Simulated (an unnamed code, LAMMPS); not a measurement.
# Structural relaxation of amorphous 64SiO2-25Y2O3-11Al2O3 (mol %) (164 atoms), part 2 of 2

Wanted: the relaxed structure of amorphous 64SiO2-25Y2O3-11Al2O3 (mol %) (164 atoms) and its electronic structure.

unnamed code; Kohn-Sham DFT, RPBE, PAW (set soft_2), plane waves.

The cell: 28 Si, 22 Y, 10 Al and 104 O. The quench rate of 10 K/ps is many orders above laboratory rates. The starting topology of bonds comes from the classical model. Only the Γ point is sampled, in a cell whose shortest periodic width is 13 Å.

So far. Step 4 (Cell and atoms relaxed): The relaxation changed the energy by -42.6 meV/atom, and atoms moved by 0.22 Å r.m.s., 0.54 Å at most.

**6. Single point at the relaxed geometry**

One more single point at the end of the walk gives the fuller output and checks the residual forces.

Contents of input.yaml:

```yaml
crystal:
  lattice:
    - [13.43655, 0.1289, 0.29354]
    - [0.1289, 13.2896, 0.16425]
    - [0.29354, 0.16425, 13.29062]
  atoms:
    - { symbol: Si, position: [0.92985, 0.66152, 0.62435] }
    - { symbol: Si, position: [0.98283, 0.0803, 0.50956] }
    - { symbol: Si, position: [0.61235, 0.32029, 0.30917] }
    - { symbol: Si, position: [0.28492, 0.60892, 0.67377] }
    - { symbol: Si, position: [0.49428, 0.02073, 0.24419] }
    - { symbol: Si, position: [0.48618, 0.81872, 0.1455] }
    - { symbol: Si, position: [0.71328, 0.17834, 0.97914] }
    - { symbol: Si, position: [0.76238, 0.30136, 0.6257] }
    - { symbol: Si, position: [0.04967, 0.50583, 0.34273] }
    - { symbol: Si, position: [0.52833, 0.80288, 0.51254] }
    - { symbol: Si, position: [0.58242, 0.50418, 0.08867] }
    - { symbol: Si, position: [0.52088, 0.16358, 0.87493] }
    - { symbol: Si, position: [0.5375, 0.23118, 0.63566] }
    - { symbol: Si, position: [0.86541, 0.7158, 0.03574] }
    - { symbol: Si, position: [0.37888, 0.46366, 0.00868] }
    - { symbol: Si, position: [0.797, 0.97074, 0.45406] }
    - { symbol: Si, position: [0.68545, 0.47569, 0.76289] }
    - { symbol: Si, position: [0.00408, 0.39589, 0.98414] }
    - { symbol: Si, position: [0.2986, 0.75589, 0.47584] }
    - { symbol: Si, position: [0.63553, 0.71845, 0.72569] }
    - { symbol: Si, position: [0.26817, 0.72915, 0.86913] }
    - { symbol: Si, position: [0.21464, 0.27313, 0.70383] }
    - { symbol: Si, position: [0.2923, 0.04519, 0.65641] }
    - { symbol: Si, position: [0.77211, 0.40624, 0.97996] }
    - { symbol: Si, position: [0.72287, 0.05603, 0.18193] }
    - { symbol: Si, position: [0.51427, 0.51223, 0.32506] }
    - { symbol: Si, position: [0.32131, 0.67026, 0.09457] }
    - { symbol: Si, position: [0.04707, 0.2101, 0.8352] }
    - { symbol: "Y", position: [0.69221, 0.64555, 0.47775] }
    - { symbol: "Y", position: [0.13234, 0.95533, 0.86291] }
    - { symbol: "Y", position: [0.26513, 0.20387, 0.94402] }
    - { symbol: "Y", position: [0.35733, 0.37715, 0.49954] }
    [... 126 atom lines left out ...]
    - { symbol: O, position: [0.26508, 0.086, 0.32655] }
    - { symbol: O, position: [0.39378, 0.53033, 0.32034] }
    - { symbol: O, position: [0.04967, 0.40177, 0.41833] }
    - { symbol: O, position: [0.94228, 0.10779, 0.0572] }
    - { symbol: O, position: [0.61437, 0.21966, 0.92374] }
    - { symbol: O, position: [0.72264, 0.37585, 0.30494] }
kpoints:
  mp_grid: { grid: [1, 1, 1] }
hamiltonian:
  xc: rpbe
scf:
  occupations: { method: gaussian, width: 0.05 }
output:
  forces: true
  stress: true
  populations: intrinsic
  dos:
    method: { smearing: { sigma: 0.08 } }
    de: 0.1
    projected: { site_lists: { Al: [Al], O: [O], Si: [Si], "Y": ["Y"] } }
  eigenvalues: true
  write_density: true
  write_potential: true
  volumetric_format: npy
  elf: true
```

Launch:

```sh
$ dft run input.yaml --threads 4 --pin off --max-ram 8192MiB --backend cpu --events-out ev --progress --plain --runs-dir out
```

Elapsed: 84 s, on 4 threads of Arm Neoverse V2, shared host; peak memory 4 GiB.

Read from the output:

```yaml
free_energy: -167544.5058 eV
free_energy_per_atom: -1021.6128 eV/atom
scf_cycles: 11
pressure: -0.01561 GPa
r_m_s_force_component: 0.00711 eV/Å
longest_force: 0.03382 eV/Å
fermi_energy: 6.778 eV
spacing_of_highest_filled_and_lowest_empty_level: 3.973 eV
```

Intrinsic-atomic-orbital charges by element and coordination:

```
element  coordination  atoms  mean charge (e)  spread   least    most
     Al           all     10             1.33  0.0364    1.27    1.38
      O           all    104           -0.866  0.0381  -0.973  -0.749
      O             2     42           -0.887  0.0295  -0.973  -0.829
      O             3     53           -0.860  0.0282  -0.907  -0.749
      O             4      9           -0.807  0.0473  -0.890  -0.750
     Si           all     28             1.69  0.0324    1.62    1.76
      Y           all     22             1.34  0.0452    1.26    1.41
      Y             5      8             1.34  0.0456    1.26    1.41
      Y             6     11             1.34  0.0494    1.26    1.40
      Y             7      3             1.32  0.0137    1.31    1.34
```

Density of states as counts of states in windows of 1 eV (from the Fermi level), total and the larger projections:

```
from (eV)  to (eV)  total    O p   Y d  Si p
      -14      -12    0.0    0.0   0.0   0.0
      -12      -11    2.3    1.5   0.0   0.1
      -11      -10   13.7    9.1   0.1   0.8
      -10       -9   16.0   10.9   0.1   1.2
       -9       -8   27.8   20.1   0.4   2.7
       -8       -7   36.3   27.2   0.8   3.9
       -7       -6   71.9   54.9   3.2   7.3
       -6       -5   90.1   73.9   4.2   4.8
       -5       -4  136.7  119.2   8.1   2.5
       -4       -3  145.3  132.6   6.3   1.6
       -3       -2   81.1   76.5   2.0   0.6
       -2       -1    2.6    2.5   0.0   0.0
       -1        1    0.0    0.0   0.0   0.0
        1        2    0.9    0.0   0.1   0.0
        2        3   16.4    1.2  11.2   0.3
        3        4   76.0    6.2  53.9   2.3
        4        5   87.0    8.1  55.5   4.1
```

The curve was stored every 0.100 eV, coarse against its broadening of 0.08 eV, so these counts are rough.

Between -26 and -14 eV lie 340 more states.

The stored curve holds about 964 of the 1008 electrons; the rest, give or take the few that broadening carries across the Fermi level, lie in deeper levels below its range.

The levels nearest the highest filled one (over half full), pooled over k-points and spins:

```
level less the highest filled one (eV)  occupation
                                -0.310           2
                                -0.269           2
                                -0.170           2
                                -0.111           2
                               -0.0439           2
                                     0           2
                                  3.97           0
                                  4.45           0
                                  4.63           0
                                  4.74           0
                                  4.84           0
                                  4.86           0
```

ELF in the bc plane at fractional x = 0.045, with atoms of Si and Y and Al and O within 0.2 Å of it. It is the smooth field of the valence electrons, not physical close to the nuclei.

Ten even steps from '0' (0.00) to '9' (0.85), each cell a mean:
```
0000000026765314899861001112310010000
0000121158999527977982001110000000010
0001233148998414888843431000000100011
0000121123553101575359997200025653111
0001121134421000110398689500269998520
0000111489985200000168997200279759851
0000000489998400001112221000158888630
0023200158886200013665310000001232100
0246630002321000012588621134311687300
1134420000000001554235311489952687211
6421112210000001587310001699982122478
9842688874001232122113320268862015986
8734886897114799730279985112210016986
6414887996128976962596598300000002677
0002578750006987982499897201356510011
0000011100001567732236652015999961000
2332000111110011222222110037999972001
8987300011100000134432000025899851037
9898326652000000012221000001233210159
9996289898202442000000000000000000026
3541299898248998410000000000000000001
0000047984289789620000000367630122110
0012100100278898510000002799972155310
0001100000124664344420001379972144310
```
Columns run along b (13.3 Å), rows up along c (13.3 Å). Atoms in or near the plane, at fractional coordinates: Si at (0.51, 0.34), Si at (0.21, 0.84), Y at (0.60, 0.81), Y at (0.19, 0.16), Al at (0.28, 0.37), O at (0.59, 0.42), O at (0.97, 0.49), O at (0.86, 0.77), O at (0.17, 0.45), O at (0.48, 0.92), O at (0.36, 0.09), O at (0.40, 0.42).

Electrostatic potential energy in the bc plane at fractional x = 0.045, with atoms of Si and Y and Al and O within 0.2 Å of it. With pseudopotentials it is smooth inside the atoms' cores, unlike the true potential.

Values in eV, 13 rows by 16 columns, each cell a mean:
```
  8   9   9   8   0  -4 -20 -19  -3   9   8   3   2   7   9   8
  5   8  -5 -26 -12   5   8  -7  -8 -17  -7   7   9   9   5   1
  7   8  -7 -30  -7  10  11   9  -9 -41 -29   4  10 -12  -8   6
 10  11   9   6   0  10  10   9   5  -4   0   8  10  -8  -4   9
 10  11  11  11  11  10   7   3   5   8   9   9   7  -6  -8   5
  6   4   9  11  11   9   3 -11  -4   8  10   2  -3  -3  -5   2
-11  -5 -15  -2   8   8   2   2   4   1   9   9   8   8   5 -32
  5   6 -12 -12  -5  -7 -34 -10  -9 -33  -4   5   6   9   8   3
  6   9   9  -1  -5  -3   2 -25 -38  -2   9   8  -9  -4   7   3
 -5   6   5   2   5   8   8   2  -1   7   9  10   4   5   9   8
-15  -1 -24 -35  -4   9  10  10  10  10   9   8   8   9   7   5
  6   6 -16 -27  -1 -18  -9  10  10   9   4  -8  -7   5   4   2
  9  10   8   6   8  -6 -15   4  10   9   3 -27 -28   3   8   8
```
Columns run along b (13.3 Å; values clipped at the 3rd and 97th percentile), rows up along c (13.3 Å). Atoms in or near the plane, at fractional coordinates: Si at (0.51, 0.34), Si at (0.21, 0.84), Y at (0.60, 0.81), Y at (0.19, 0.16), Al at (0.28, 0.37), O at (0.59, 0.42), O at (0.97, 0.49), O at (0.86, 0.77), O at (0.17, 0.45), O at (0.48, 0.92), O at (0.36, 0.09), O at (0.40, 0.42).

Mean intrinsic-atomic-orbital charges: Al +1.33, O -0.87, Si +1.69, Y +1.34 e. The largest share in the top eV of filled states is O p (95 % of the projected weight), and in the lowest eV of empty states Y d (68 % of the projected weight).

The surroundings of O108, whose charge lies farthest from its element's mean, nearest first, numbered as they follow in the input and with coordinates relative to it.

```
atom      x      y      z  distance (Å)  bonds  intrinsic-atomic-orbital charge (e)
O108   0.00   0.00   0.00          0.00      3                                -0.75
 Y50   0.77   0.08  -2.04          2.19      5                                 1.37
 Y30   1.21   1.26   1.31          2.19      7                                 1.31
 Y38  -2.10  -0.32   0.73          2.24      7                                 1.31
 O65   2.05   1.54  -0.89          2.72      3                                -0.84
O137  -1.24   1.14   2.29          2.84      4                                -0.86
O123  -1.80  -2.23  -0.41          2.89      3                                -0.83
O126   1.47  -2.21   1.69          3.15      3                                -0.83
 O64  -0.63  -1.56  -2.74          3.21      3                                -0.83
O140   3.07  -0.11   1.20          3.30      3                                -0.86
O144  -2.91   1.55  -0.25          3.31      3                                -0.89
```

The column of bonds counts only the pairs O-Si within 2.12 Å, O-Y within 3.00 Å, O-Al within 2.27 Å; other neighbours, such as metal atoms beside each other in a compound, aren't counted, and periodic images can show an atom twice.

**7. Another try, on a changed input**

A doubtful change is made on purpose, to see how the program answers.

Contents of input.yaml:

```yaml
crystal:
  lattice:
    - [13.20181, 0.0, 0.0]
    - [0.0, 13.20181, 0.0]
    - [0.0, 0.0, 13.20181]
  atoms:
    [... the 164 atom lines of step 3 ...]
kpoints:
  mp_grid: { grid: [1, 1, 1] }
hamiltonian:
  xc: rpbe
scf:
  occupations: { method: gaussian, width: 0.05 }
  mixing: { algorithm: broyden, beta: 0.95, ndim: 1, preconditioner: none }
  max_iter: 100
output:
  forces: true
```

Run time: 4 min. Hardware: 4 threads; peak memory 3.6 GiB.

Residual by cycle:

cycle, log10 residual and a bar from the least value:
```
        1       -0.2 #####
        4       -0.8 ##
        6       -0.9 #
        9       -1.2 
       12       -0.5 ####
       15       -0.4 ####
       17       -0.1 #####
       20        0.8 ##########
       23        1.1 ###########
       26        2.3 #################
       28        2.8 ####################
       31        4.8 ##############################
```

The run was cut off at its time limit.

After 31 cycles the residual stands at 64900.

The change made on purpose: scf.mixing.algorithm = "broyden", scf.mixing.beta = 0.95, scf.mixing.ndim = 1 and scf.mixing.preconditioner = "none".

**8. Outcome**

```json
{
 "energy change in the relaxation": "-42.56 meV/atom",
 "r.m.s. displacement": "0.216 Å",
 "largest displacement": "0.543 Å",
 "free energy per atom": "-1021.6128 eV/atom",
 "pressure": "-0.01561 GPa",
 "r.m.s. force component": "0.00711 eV/Å",
 "gap (highest filled to lowest empty level)": "3.973 eV",
 "wall time of the 4 DFT runs": "20 min"
}
```

Relaxation lowers the energy by 42.6 meV/atom and moves atoms by 0.22 Å r.m.s.; the r.m.s. force component goes from 0.74 to 0.0071 eV/Å, the pressure goes from 4.4 to -0.016 GPa, and the gap from 3.52 to 3.97 eV. Displacements are taken in the final cell, so they leave out its strain. By the final cutoffs 4 of 280 bonded pairs parted and 3 joined. The cell grew by 3.1 % in volume. From the first step to the last the energy fell by 6.980 eV, across changes of basis, and the largest move was 0.54 Å (O148). The O-Al bonds go from 1.760 Å (spread 0.049) to 1.789 Å (spread 0.053). With the cutoffs above, all Al atoms have 4, 51 % of O atoms have 3, all Si atoms have 4 and 50 % of Y atoms have 6 bonded neighbours. Counting bonds to Si and Al alone, not to Y, 44 % of the oxygens join two of these atoms and 46 % one; 4 % join three; 6 % join none. Filled and empty levels are parted by 3.97 eV (at Γ alone); a semilocal functional tends to put such gaps too low. In a disordered cell it changes from sample to sample, and tail or defect levels can set it.

Caveats: The starting topology of bonds comes from the classical model; in DFT 4 of its 280 bonded pairs passed out of the cutoffs and 3 came within them.

[Logs are printed without paths, hosts, clocks, repeated set-up lines and the standing remarks that a program may print on its own settings, such as how far it seeks lower states.]

[Hosts, paths, dates, database ids (printed as entryN), source tags and the programs' standing remarks are cut or masked in the printed files.]
